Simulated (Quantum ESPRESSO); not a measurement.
# Ba2SO (invented, CuAu-ordered zincblende type): deformation potentials from strained cells, part 2 of 3

Wanted: volume and shear deformation potentials of Ba2SO (invented, CuAu-ordered zincblende type), with elastic constants from the same runs. The cell was relaxed beforehand at this level; its volume lies 14.4 % under that of the starting entry.

Quantum ESPRESSO 7.5; DFT PBE, scalar-relativistic, plane waves, GBRV ultrasoft pseudopotentials.

So far. Step 2 (Ground state): At this level the gap is 2.15 eV on the k-mesh of the self-consistent run, which can miss the band edges. Step 3 (Effective masses): The refined gap is 2.146 eV, within a few meV of the value on the ground-state mesh. Spin–orbit coupling is left out, and with these heavy atoms it can move the edges and change the masses.

## Step 9: Strained cell: along x, +1 %

Contents of bands.in:

```
&control
  verbosity = 'high'
   calculation = 'bands'
   prefix = 'x'
   outdir = './tmp'
   pseudo_dir = './pseudo'
/
&system
  nbnd = 23
   ibrav = 0
   nat = 4
   ntyp = 3
   ecutwfc = 45.0
   ecutrho = 270.0
   occupations = 'fixed'
/
&electrons
  diago_full_acc = .true.
  diago_thr_init = 1.0d-9
   conv_thr = 1.0d-10
   mixing_beta = 0.7
   electron_maxstep = 100
/
ATOMIC_SPECIES
 O      15.9990  O.upf
 S      32.0600  S.upf
 Ba    137.3270  Ba.upf
CELL_PARAMETERS angstrom
     4.630152676    0.000000000    0.000000000
     0.000000000    4.584309580    0.000000000
     0.000000000    0.000000000    6.472043862
ATOMIC_POSITIONS crystal
 O      0.000000000   0.000000000  -0.000562943
 S      0.500000000   0.500000000   0.499031758
 Ba     0.000000000   0.500000000   0.202620415
 Ba     0.500000000   0.000000000   0.798910770
K_POINTS crystal
 2
   0.000000000  0.000000000  0.000000000 1
   0.500000000  0.500000000  0.500000000 1
```

Started as:

```console
> OMP_NUM_THREADS=1 mpirun -n 4 pw.x -nk 4 -in bands.in > bands.out
```

Log:

```text
[banner, memory and clock lines left out]
Program PWSCF v.7.5

     Atomic positions and unit cell read from directory:
     ./tmp/x.save/

     Message from routine setup:
     using ibrav=0 with symmetry is DISCOURAGED, use correct ibrav instead

     Message from routine divide_et_impera:
     suboptimal parallelization: some nodes have no k-points

     G-vector sticks info

     bravais-lattice index     =            0
     lattice parameter (alat)  =       8.7497  a.u.
     unit-cell volume          =     927.0588 (a.u.)^3
     number of atoms/cell      =            4
[...]
ethr =  1.00E-09,  avg # of iterations = 25.5

     End of band structure calculation

          k = 0.0000 0.0000 0.0000 (  4759 PWs)   bands (ev):

   -21.3602 -21.2594 -10.4077  -7.0246  -6.7343  -6.7259  -6.4438  -6.3653
    -6.3465  -4.8451   3.2810   3.6072   3.6565   3.6774   4.5051   4.5116
     6.7041   7.9418   8.8317  10.0292  10.6018  10.6097  10.8047

          k = 0.5000 0.5050 0.3577 (  4704 PWs)   bands (ev):

   -21.2945 -21.2626 -10.7811  -7.3861  -7.0216  -6.6705  -6.6428  -6.4449
    -5.6632  -4.5949   3.7618   3.7797   3.9008   3.9181   4.1613   4.5807
     7.8832   8.3592   8.4540   8.4588  10.7708  11.0672  11.1315

     XML data file, pseudopotentials, collected wavefunctions
```

Run time: 2.4 s. Hardware: 4 MPI ranks of Arm Neoverse V2, shared host; peak memory 0.16 GiB; 9.4 s of CPU time.

From the highest filled level of the list; bands 1 to 16 are filled. Levels at the listed points:

```
 k1   k2   k3  band 14 (eV)  band 15 (eV)  band 16 (eV)  band 17 (eV)  band 18 (eV)  band 19 (eV)
  0    0    0       -0.9033       -0.0756       -0.0691         2.123         3.361         4.251
0.5  0.5  0.5       -0.6626       -0.4194             0         3.303         3.779         3.873
```

## Step 10: Ground state of the strained cell: along x, -1 %

The opposite sign, so that central differences cancel the even orders.

The cell differs from the one that the last finished run ended in (a 4.630 → 4.538 Å).

Contents of relax.in:

```
&control
   calculation = 'relax'
   prefix = 'x'
   outdir = './tmp'
   pseudo_dir = './pseudo'
   tprnfor = .true.
   tstress = .true.
   forc_conv_thr = 1.5d-04
   etot_conv_thr = 1.0d-06
   nstep = 40
/
&system
   ibrav = 0
   nat = 4
   ntyp = 3
   ecutwfc = 45.0
   ecutrho = 270.0
   occupations = 'fixed'
   nbnd = 18
/
&electrons
   conv_thr = 1.0d-10
   mixing_beta = 0.7
   electron_maxstep = 100
/
&ions
/
ATOMIC_SPECIES
 O      15.9990  O.upf
 S      32.0600  S.upf
 Ba    137.3270  Ba.upf
CELL_PARAMETERS angstrom
     4.538466484    0.000000000    0.000000000
     0.000000000    4.584309580    0.000000000
     0.000000000    0.000000000    6.472043862
ATOMIC_POSITIONS crystal
 O      0.000000000   0.000000000   0.000000000
 S      0.500000000   0.500000000   0.500000000
 Ba     0.000000000   0.500000000   0.201868694
 Ba     0.500000000   0.000000000   0.798131306
K_POINTS automatic
 4 4 4 0 0 0
```

Started as:

```console
> OMP_NUM_THREADS=1 mpirun -n 4 pw.x -nk 4 -in relax.in > relax.out
```

Log:

```text
[banner, memory and clock lines left out]
Program PWSCF v.7.5

     Message from routine setup:
     using ibrav=0 with symmetry is DISCOURAGED, use correct ibrav instead

     G-vector sticks info

     bravais-lattice index     =            0
     lattice parameter (alat)  =       8.5765  a.u.
     unit-cell volume          =     908.7012 (a.u.)^3
     number of atoms/cell      =            4
     number of atomic types    =            3
     number of electrons       =        32.00
[...]
bfgs converged in   6 scf cycles and   5 bfgs steps
     (criteria: energy <  1.0E-06 Ry, force <  1.5E-04 Ry/Bohr)

     End of BFGS Geometry Optimization

     Final energy             =    -197.4335786298 Ry

     File ./tmp/x.bfgs deleted, as requested
Begin final coordinates

ATOMIC_POSITIONS (crystal)
[...]
Ba               0.0000000000        0.5000000000        0.2012300787
Ba               0.5000000000        0.0000000000        0.7971387817
End final coordinates

     XML data file, charge density, pseudopotentials, collected wavefunctions
[key lines of the parts left out:]
!    total energy              =    -197.43357863 Ry
convergence has been achieved in   6 iterations
```

Elapsed: 89 s, on 4 MPI ranks; peak memory 0.21 GiB.

The steps of the relaxation:

```
step  energy less that of the first step (eV)  largest force (eV/Å)
   1                                   0.0000                0.0494
   2                                  -0.0001                0.0412
   3                                  -0.0002                0.0325
   4                                  -0.0004                0.0199
   5                                  -0.0004                0.0031
   6                                  -0.0004                0.0022
```

Final coordinates:

```cif
data_structure
_symmetry_space_group_name_H-M 'P 1'
_symmetry_Int_Tables_number 1
_cell_length_a 4.5385
_cell_length_b 4.5843
_cell_length_c 6.4720
_cell_angle_alpha 90.000
_cell_angle_beta 90.000
_cell_angle_gamma 90.000
_cell_volume 134.66
loop_
_atom_site_label
_atom_site_type_symbol
_atom_site_fract_x
_atom_site_fract_y
_atom_site_fract_z
_atom_site_occupancy
O1 O 0.00000 0.00000 0.00065 1
S2 S 0.50000 0.50000 0.50098 1
Ba3 Ba 0.00000 0.50000 0.20123 1
Ba4 Ba 0.50000 0.00000 0.79714 1
```

From the first step to the last the energy fell by 0.000 eV, and the largest move was 0.006 Å (Ba4 and 1 other atom alike).

## Step 11: Strained cell: along x, -1 %

bands.in, as its differences from that of step 9:

```diff
@@ -28,3 +28,3 @@
 CELL_PARAMETERS angstrom
-     4.630152676    0.000000000    0.000000000
+     4.538466484    0.000000000    0.000000000
      0.000000000    4.584309580    0.000000000
@@ -32,6 +32,6 @@
 ATOMIC_POSITIONS crystal
- O      0.000000000   0.000000000  -0.000562943
- S      0.500000000   0.500000000   0.499031758
- Ba     0.000000000   0.500000000   0.202620415
- Ba     0.500000000   0.000000000   0.798910770
+ O      0.000000000   0.000000000   0.000650064
+ S      0.500000000   0.500000000   0.500981076
+ Ba     0.000000000   0.500000000   0.201230079
+ Ba     0.500000000   0.000000000   0.797138782
 K_POINTS crystal
```

Started as:

```console
> OMP_NUM_THREADS=1 mpirun -n 4 pw.x -nk 4 -in bands.in > bands.out
```

Log:

```text
[banner, memory and clock lines left out]
Program PWSCF v.7.5

     Atomic positions and unit cell read from directory:
     ./tmp/x.save/

     Message from routine setup:
     using ibrav=0 with symmetry is DISCOURAGED, use correct ibrav instead

     Message from routine divide_et_impera:
     suboptimal parallelization: some nodes have no k-points

     G-vector sticks info

     bravais-lattice index     =            0
     lattice parameter (alat)  =       8.5765  a.u.
     unit-cell volume          =     908.7012 (a.u.)^3
     number of atoms/cell      =            4
[...]
ethr =  1.00E-09,  avg # of iterations = 28.0

     End of band structure calculation

          k = 0.0000 0.0000 0.0000 (  4591 PWs)   bands (ev):

   -21.1374 -21.0286 -10.3094  -6.8516  -6.5172  -6.5114  -6.2159  -6.1397
    -6.1219  -4.6247   3.4075   3.7235   3.7807   3.8024   4.6802   4.6872
     6.8980   8.1220   9.0079  10.2876  10.8411  10.8488  10.9870

          k = 0.5000 0.4950 0.3506 (  4616 PWs)   bands (ev):

   -21.0626 -21.0318 -10.7000  -7.2261  -6.8283  -6.4566  -6.4300  -6.2392
    -5.4060  -4.3781   3.8897   3.9077   4.0593   4.0790   4.3191   4.7270
     8.1032   8.5432   8.6284   8.6384  11.0054  11.3508  11.4215

     XML data file, pseudopotentials, collected wavefunctions
```

Elapsed: 2.4 s, on 4 MPI ranks; peak memory 0.15 GiB.

From the highest filled level of the list; bands 1 to 16 are filled. Levels at the listed points:

```
 k1   k2   k3  band 14 (eV)  band 15 (eV)  band 16 (eV)  band 17 (eV)  band 18 (eV)  band 19 (eV)
  0    0    0       -0.9247       -0.0468       -0.0398         2.171         3.395         4.281
0.5  0.5  0.5        -0.648       -0.4079             0         3.376         3.816         3.901
```

## Step 12: Ground state of the strained cell: along z, +1 %

A stretch along z gives the potentials and stresses for that axis.

The cell differs from the one that the last finished run ended in (a 4.538 → 4.584 Å, c 6.472 → 6.537 Å).

relax.in, as its differences from that of step 10:

```diff
@@ -32,5 +32,5 @@
 CELL_PARAMETERS angstrom
-     4.538466484    0.000000000    0.000000000
+     4.584309580    0.000000000    0.000000000
      0.000000000    4.584309580    0.000000000
-     0.000000000    0.000000000    6.472043862
+     0.000000000    0.000000000    6.536764301
 ATOMIC_POSITIONS crystal
```

Started as:

```console
> OMP_NUM_THREADS=1 mpirun -n 4 pw.x -nk 4 -in relax.in > relax.out
```

Log:

```text
[banner, memory and clock lines left out]
Program PWSCF v.7.5

     Message from routine setup:
     using ibrav=0 with symmetry is DISCOURAGED, use correct ibrav instead

     G-vector sticks info

     bravais-lattice index     =            0
     lattice parameter (alat)  =       8.6631  a.u.
     unit-cell volume          =     927.0588 (a.u.)^3
     number of atoms/cell      =            4
     number of atomic types    =            3
     number of electrons       =        32.00
[...]
bfgs converged in   6 scf cycles and   5 bfgs steps
     (criteria: energy <  1.0E-06 Ry, force <  1.5E-04 Ry/Bohr)

     End of BFGS Geometry Optimization

     Final energy             =    -197.4336722558 Ry

     File ./tmp/x.bfgs deleted, as requested
Begin final coordinates

ATOMIC_POSITIONS (crystal)
[...]
Ba               0.0000000000        0.5000000000        0.2028045870
Ba               0.5000000000        0.0000000000        0.7971954130
End final coordinates

     XML data file, charge density, pseudopotentials, collected wavefunctions
[key lines of the parts left out:]
!    total energy              =    -197.43367226 Ry
convergence has been achieved in   3 iterations
```

Wall time 71 s (4 MPI ranks); peak memory 0.21 GiB.

## Step 13: Strained cell: along z, +1 %

bands.in, as its differences from that of step 11:

```diff
@@ -28,10 +28,10 @@
 CELL_PARAMETERS angstrom
-     4.538466484    0.000000000    0.000000000
+     4.584309580    0.000000000    0.000000000
      0.000000000    4.584309580    0.000000000
-     0.000000000    0.000000000    6.472043862
+     0.000000000    0.000000000    6.536764301
 ATOMIC_POSITIONS crystal
- O      0.000000000   0.000000000   0.000650064
- S      0.500000000   0.500000000   0.500981076
- Ba     0.000000000   0.500000000   0.201230079
- Ba     0.500000000   0.000000000   0.797138782
+ O      0.000000000   0.000000000   0.000000000
+ S      0.500000000   0.500000000   0.500000000
+ Ba     0.000000000   0.500000000   0.202804587
+ Ba     0.500000000   0.000000000   0.797195413
 K_POINTS crystal
```

Started as:

```console
> OMP_NUM_THREADS=1 mpirun -n 4 pw.x -nk 4 -in bands.in > bands.out
```

Log:

```text
[banner, memory and clock lines left out]
Program PWSCF v.7.5

     Atomic positions and unit cell read from directory:
     ./tmp/x.save/

     Message from routine setup:
     using ibrav=0 with symmetry is DISCOURAGED, use correct ibrav instead

     Message from routine divide_et_impera:
     suboptimal parallelization: some nodes have no k-points

     G-vector sticks info

     bravais-lattice index     =            0
     lattice parameter (alat)  =       8.6631  a.u.
     unit-cell volume          =     927.0588 (a.u.)^3
     number of atoms/cell      =            4
[...]
ethr =  1.00E-09,  avg # of iterations = 28.0

     End of band structure calculation

          k = 0.0000 0.0000 0.0000 (  4775 PWs)   bands (ev):

   -21.3557 -21.2621 -10.4260  -7.0181  -6.7202  -6.7202  -6.4407  -6.3565
    -6.3565  -4.8225   3.2782   3.5960   3.6619   3.6619   4.5153   4.5153
     6.6929   7.9442   8.8082  10.1008  10.6411  10.6411  10.7260

          k = 0.5000 0.5000 0.3507 (  4712 PWs)   bands (ev):

   -21.2762 -21.2762 -10.7909  -7.3823  -7.0198  -6.6506  -6.6506  -6.4581
    -5.6734  -4.5934   3.7600   3.7600   3.9175   3.9175   4.1529   4.5655
     7.8985   8.3682   8.4545   8.4545  10.7738  11.1567  11.1567

     XML data file, pseudopotentials, collected wavefunctions
```

Wall time 2.5 s (4 MPI ranks); peak memory 0.16 GiB; 9.6 s of CPU time.

From the highest filled level of the list; bands 1 to 16 are filled. Levels at the listed points:

```
 k1   k2   k3  band 14 (eV)  band 15 (eV)  band 16 (eV)  band 17 (eV)  band 18 (eV)  band 19 (eV)
  0    0    0       -0.9037       -0.0502       -0.0502         2.127         3.379         4.243
0.5  0.5  0.5        -0.648       -0.4126             0         3.333         3.803         3.889
```

## Step 14: Ground state of the strained cell: along z, -1 %

The opposite sign, so that central differences cancel the even orders.

The cell differs from the one that the last finished run ended in (c 6.537 → 6.407 Å).

relax.in, as its differences from that of step 12:

```diff
@@ -34,3 +34,3 @@
      0.000000000    4.584309580    0.000000000
-     0.000000000    0.000000000    6.536764301
+     0.000000000    0.000000000    6.407323423
 ATOMIC_POSITIONS crystal
```

Started as:

```console
> OMP_NUM_THREADS=1 mpirun -n 4 pw.x -nk 4 -in relax.in > relax.out
```

Log:

```text
[banner, memory and clock lines left out]
Program PWSCF v.7.5

     Message from routine setup:
     using ibrav=0 with symmetry is DISCOURAGED, use correct ibrav instead

     G-vector sticks info

     bravais-lattice index     =            0
     lattice parameter (alat)  =       8.6631  a.u.
     unit-cell volume          =     908.7012 (a.u.)^3
     number of atoms/cell      =            4
     number of atomic types    =            3
     number of electrons       =        32.00
[...]
bfgs converged in   6 scf cycles and   5 bfgs steps
     (criteria: energy <  1.0E-06 Ry, force <  1.5E-04 Ry/Bohr)

     End of BFGS Geometry Optimization

     Final energy             =    -197.4336274159 Ry

     File ./tmp/x.bfgs deleted, as requested
Begin final coordinates

ATOMIC_POSITIONS (crystal)
[...]
Ba               0.0000000000        0.5000000000        0.2010373384
Ba               0.5000000000        0.0000000000        0.7989626616
End final coordinates

     XML data file, charge density, pseudopotentials, collected wavefunctions
[key lines of the parts left out:]
!    total energy              =    -197.43362742 Ry
convergence has been achieved in   3 iterations
```

The job ended after 70 s (4 MPI ranks; peak memory 0.21 GiB).

[end of part 2 of 3]

[Launcher and loader lines and one remark on files are left out of these logs.]

[Logs are printed without paths, hosts, clocks, repeated set-up lines and the standing remarks that a program may print on its own settings, such as how far it seeks lower states.]

[Hosts, paths, dates, database ids (printed as entryN), source tags and the programs' standing remarks are cut or masked in the printed files.]
